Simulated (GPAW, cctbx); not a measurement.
## Al2FeIr6: deformation density and structure factors from DFT

Question: by how much does bonding change the X-ray structure factors of Al2FeIr6, how firmly does DFT give the change, and what does a routine refinement make of it?

The cell comes from substitution in a known structure type and wasn't matched to any measured phase. All numbers below are calculated.

## Step 1: Find the equilibrium geometry

The density hangs on the geometry, so cell and atoms are relaxed first, with the symmetry held. The cutoff is set higher than for the density because stress converges slowly with plane waves.

Settings: GPAW 26.7.0, PBE, 570 eV, 6×3×3 k-points (along the axes of the calculation cell), Fermi–Dirac width 0.1 eV, spin-polarised, BFGS to 0.03 eV/Å.

```text
cell
1.0
     0.000000000    0.000000000    2.936000000
     7.053000000    0.000000000    0.000000000
    -3.526500000    6.108077173    0.000000000
Ir Fe Al
6 1 2
Direct
0.000000000 0.000000000 0.596600000
0.000000000 0.403400000 0.403400000
0.000000000 0.596600000 0.000000000
0.500000000 0.000000000 0.247500000
0.500000000 0.752500000 0.752500000
0.500000000 0.247500000 0.000000000
0.000000000 0.000000000 0.000000000
0.500000000 0.666666667 0.333333333
0.500000000 0.333333333 0.666666667
```

```console
$ OMP_NUM_THREADS=1 mpirun -n 4 gpaw python run.py > gpaw.log
```

```text
BFGS:    0      -72.748140        3.987791
BFGS:    1      -73.387503        2.796310
BFGS:    2      -74.318670        1.361112
BFGS:    3      -74.538445        1.335491
...
BFGS:   14      -75.249222        0.065550
BFGS:   15      -75.250083        0.038562
BFGS:   16      -75.250493        0.014864
cell  2.7801 7.2413 7.2413  120.00 90.00 90.00
volume 126.250 A^3, largest force 0.014 eV/A, largest stress 0.07 GPa
```

After 16 steps the volume has changed by -0.2 % and the energy by -2.502 eV; the largest stress left is 0.07 GPa. It took 18 min on 4 cores of Arm Neoverse V1 (shared host), peak memory 1.6 GiB.

Relaxed structure: P-62m (no. 189), a = 7.2413 Å, b = 7.2413 Å, c = 2.7801 Å, α = 90.00°, β = 90.00°, γ = 120.00°.

| atom | mult. | x | y | z |
| --- | --- | --- | --- | --- |
| Ir1 | 3 | 0 | 0.6379 | 0 |
| Ir2 | 3 | 0 | 0.2917 | 1/2 |
| Fe1 | 1 | 0 | 0 | 0 |
| Al1 | 2 | 2/3 | 1/3 | 1/2 |

## Step 2: Density and charge transfer

X-rays see the whole electron density, so the PAW density is rebuilt with its core regions. Subtracting spherical free atoms from the same code cancels the cores and leaves the deformation density Δρ, the part due to bonding.

Settings: PBE, 450 eV, 8×4×4 k-points (along the axes of the calculation cell), Fermi–Dirac width 0.1 eV, spin-polarised; primitive cell of 9 atoms.

```console
$ OMP_NUM_THREADS=1 mpirun -n 4 gpaw python run.py > gpaw.log
```

```text
|iter:   1|       0s |  -75.050637 | +0.35 |       |  +3.0040|
|iter:   2|       5s |  -74.941156 | -1.49 | -1.23 |  +2.9673|
|iter:   3|      10s |  -74.817411 | -2.46 | -1.34 |  +2.9267|
...
|iter:  12|      52s |  -74.913782c| -5.87 | -3.55 |  +2.3153|
|iter:  13|      56s |  -74.913741c| -6.51 | -3.93 |  +2.3142|
|iter:  14|      61s |  -74.913740c| -7.43c| -4.48c|  +2.3134|
```

```text
grid (28, 72, 72)  electrons 514.000  moved by bonding 1.492 e
deformation density beyond 0.5 A of the nuclei: max 0.198, min -0.237 e/A^3
atom        x       y       z   Voronoi charge  moment
Ir1    0.0000  0.0000  0.6379     -0.018      -0.00
Ir2    0.0000  0.3621  0.3621     -0.018      -0.00
Ir3    0.0000  0.6379  0.0000     -0.018      -0.00
Ir4    0.5000  0.0000  0.2917      0.021       0.05
Ir5    0.5000  0.7083  0.7083      0.021       0.05
Ir6    0.5000  0.2917  0.0000      0.021       0.05
Fe7    0.0000  0.0000  0.0000     -0.104       2.11
Al8    0.5000  0.6667  0.3333      0.048      -0.00
Al9    0.5000  0.3333  0.6667      0.048      -0.00
mean inner potential of superposed free atoms 33.244 V
total magnetic moment 2.313 muB
```

Deformation density in a plane through the shortest contact of the Ir atom at the origin, in 0.01 e/Å³ (clipped at ±99); x from -1.6 to 4.1 Å, y from 2.4 down to -2.4 Å:

```text
  .   .  -9   2   5   2   .   .   2  -3   0   0  -1   0   2   0
  .   .  -6   2   3   0   .   .   1  -2  -1   0   0   0  -3  -6
 -5  -7  -3   2   3   2   2   1  -2   0   0   0   0  -1  -5  -3
 -2  -1   3   2   2   4   5   2   0   1   0  -1   0   1  -2  -7
  2   2   0  -5  -6  -2   1   3   2  -1  -2  -2  -2   2   2  -2
  1   0  -5  -8   . -19  -8   2   3   0   3   .   0   0   2  -1
  2   0  -6  -7   .   .  -8   3   5   2   .   .   1  -3   0   0
  2   1  -8 -13   . -11  -6   1   3  -1  -2   .   1  -2  -1   0
  2   2  -2  -6  -5  -6  -2   3   3   3   3   0  -1   0   1   0
  2   2   2   1  -1   1   3   2   0   4   5   2   1   0   0  -1
 -4  -3  -1   1   2   2  -2  -6  -7  -4  -1   2   2  -1  -1  -2
 -7   0  -3  -4   1   0  -5  -6   .   .  -9   2   4   1   .   .
  .   .  -2  -3   2   0  -6 -10   .   .  -7   2   5   1   .   .
```

Atoms in or within 0.15 Å of the plane: Ir (1.5, -2.3), Ir (0.0, 0.0), Ir (-1.5, 2.3), Fe (4.1, -2.3), Fe (2.5, 0.0), Fe (1.0, 2.3) Å. Dots mark points within about 0.45 Å of a nucleus; large values next to them are atomic features.

Fe gains most (-0.10 e) and Al loses most (+0.05 e), in averages over each element's sites, which isn't the order of electronegativity: valence and coordination count too, and Voronoi cells cut space at the midplane whatever the atoms' sizes. Along the shortest contact from the Ir atom at the map's origin, Ir–Fe at 2.53 Å, Δρ is +0.05 e/Å³ at the midpoint: little piles up between the atoms, as is usual in a metallic crystal, which this run finds. At the midpoints of other shortest contacts it is +0.06 (Ir–Al, 2.58 Å), +0.03 (Ir–Ir, 2.78 Å), +0.01 (Fe–Fe, 2.78 Å) and -0.01 (Al–Al, 2.78 Å) e/Å³. Point values carry grid noise of about 0.01 e/Å³. The cell's moment is 2.31 μB; the largest inside an atomic sphere is 2.11 μB. The run needed 14 iterations, 77 s.

## Step 3: Structure factors

The Fourier components of Δρ, added to those of the free atoms, give the static X-ray structure factors; the Mott–Bethe relation turns them into the Fourier components V of the potential that fast electrons feel.

```text
static structure factors of the conventional cell: F in electrons, V (Mott-Bethe) in volts
   h  k  l      d  |F| table  |F| free   |F| DFT   change   |V| free  |V| DFT  change %
   1  0  0  6.2711    26.575    26.597    26.665    0.069     1.204    1.107     -8.1
   1  1  0  3.6207   156.120   156.032   156.034    0.002     5.130    5.129     -0.0
   2  0  0  3.1356     7.814     7.765     7.903    0.138     0.342    0.293    -14.4
   0  0  1  2.7801     1.770     1.682     1.804    0.122     0.472    0.506      7.3
   1  0  1  2.5416    21.484    21.503    21.475   -0.029     0.156    0.150     -4.3
   2  1  0  2.3703   123.798   123.664   123.593   -0.071     4.990    5.004      0.3
   1  1  1  2.2050   312.072   311.683   311.518   -0.165    12.179   12.208      0.2
   3  0  0  2.0904   354.828   354.304   353.513   -0.791    14.683   14.808      0.9
   2  0  1  2.0802   114.734   114.511   114.318   -0.193     5.175    5.206      0.6
   2  2  0  1.8103   117.818   117.758   117.907    0.148     3.192    3.175     -0.5
   2  1  1  1.8037    59.117    58.974    58.837   -0.137     2.722    2.738      0.6
   3  1  0  1.7393    94.301    94.177    94.018   -0.159     3.281    3.298      0.5
   3  0  1  1.6708    18.317    18.249    18.247   -0.002     0.487    0.487      0.0
   4  0  0  1.5678    70.865    70.752    70.641   -0.112     2.436    2.446      0.4
```

The largest X-ray change is -0.79 e on 300, 0.2 % of |F|. For electrons V goes as (Z − F)/g², so a change of F counts against Z − F, which is small at low angle and wherever the atoms' terms cancel: |V| of 200 moves by -14.4 % (0.34 to 0.29 V) against +1.8 % in |F|. The tabulated Hartree–Fock atoms differ from the free DFT atoms by up to 0.52 e, so the choice of reference atom matters too.

## Step 4: The functional ladder

The same geometry is run with other functionals, to see whether the bonding signal is larger than the spread between approximations. Free atoms are LDA for LDA and PBE otherwise; meta-GGAs and hybrids keep PBE cores. Any other changed setting is in the row's label.

| run | ΔF 300 (e) | ΔF 201 (e) | ΔF 111 (e) | q(Fe) (e) | moved (e) | time |
| --- | --- | --- | --- | --- | --- | --- |
| PBE | -0.791 | -0.193 | -0.165 | -0.104 | 1.492 | 77 s |
| LDA | -0.789 | -0.192 | -0.168 | -0.116 | 1.471 | 88 s |
| SCAN | -0.961 | -0.250 | -0.217 | -0.021 | 1.697 | 3.1 min |

At the base's settings ΔF(300) spans -0.961 to -0.789 e, a spread of 22 % of the PBE value; over the three listed reflections the spread is at most 32 %, so the sign holds and the size hangs on the functional. The magnetic state differs between the runs (cell moments PBE 2.31, LDA 2.01, SCAN 2.74 μB), and that enters the spread. Times are from shared hosts.

## Step 5: What a spherical-atom refinement makes of it

Routine crystallography fits spherical atoms. To see the bias, intensities are simulated from tabulated atoms plus the DFT change ΔF, so that bonding alone can misfit (5862 reflections of the full sphere, merged to the counts below, to 0.45 Å, 1.5 % proportional noise plus counting noise, assumed isotropic U as listed, Δρ smeared by the mean U) and refined with cctbx over different ranges.

```
                    range  data      R1  GooF  U Ir1 (true 0.0038)  U Ir2 (true 0.0038)  U Fe1 (true 0.0058)  U Al1 (true 0.0072)  largest shift (Å)  Δρ max, min (e/Å³)
                 all data   592  0.0039  0.96               0.0038               0.0038               0.0058               0.0072             0.0001         0.63, -0.58
 low resolution, d > 0.84   105  0.0032  0.90               0.0037               0.0038               0.0061               0.0056             0.0004         0.31, -0.23
     high order, d < 0.75   448  0.0042  0.96               0.0038               0.0038               0.0059               0.0073             0.0001         0.53, -0.61
occupancies free, d > 0.7   169  0.0035  0.97               0.0038               0.0038               0.0054               0.0068             0.0004         0.40, -0.49
```

With all data GooF is 0.96, so at this noise the bonding hardly shows; the top residual peak, near noise level, lies 1.11 Å from Fe and 1.43 Å from Ir, between them. U of Al1 is off by -22 % at low resolution and by +1 % from high-order data, where mostly the cores scatter (GooF 0.96). With Ir1 held at 1 and the scale free, the other occupancies refine to Ir2 0.999(0.002), Fe1 0.991(0.005) and Al1 1.006(0.009), within three s.u. of full.

## Step 6: Answer

Bonding moves 1.49 e in the primitive cell of Al2FeIr6 and changes the structure factors of the conventional cell in the table above by at most 0.79 e (300, 0.2 %), and among reflections above 2 % of the strongest by up to 1.8 % (200). The shortest bond, Ir–Fe, has Δρ = +0.05 e/Å³ at its midpoint, with no localised bond charge. At the base's settings ΔF(300) spans -0.961 to -0.789 e, a spread of 22 % of the PBE value; over the three listed reflections the spread is at most 32 %, so the sign holds and the size hangs on the functional. With all data GooF is 0.96, so at this noise the bonding hardly shows. Limits: static density, frozen cores, no spin–orbit coupling; a ferromagnetic start is the only order tried, and the real ground state may be antiferromagnetic or insulating.

[Outputs are excerpts: Python notices, other lines and further rows are left out; steps that failed or that the build refused (PBEsol, TPSS) are not shown.]

[Logs are printed without paths, hosts, clocks, repeated set-up lines and the standing remarks that a program may print on its own settings, such as how far it seeks lower states.]
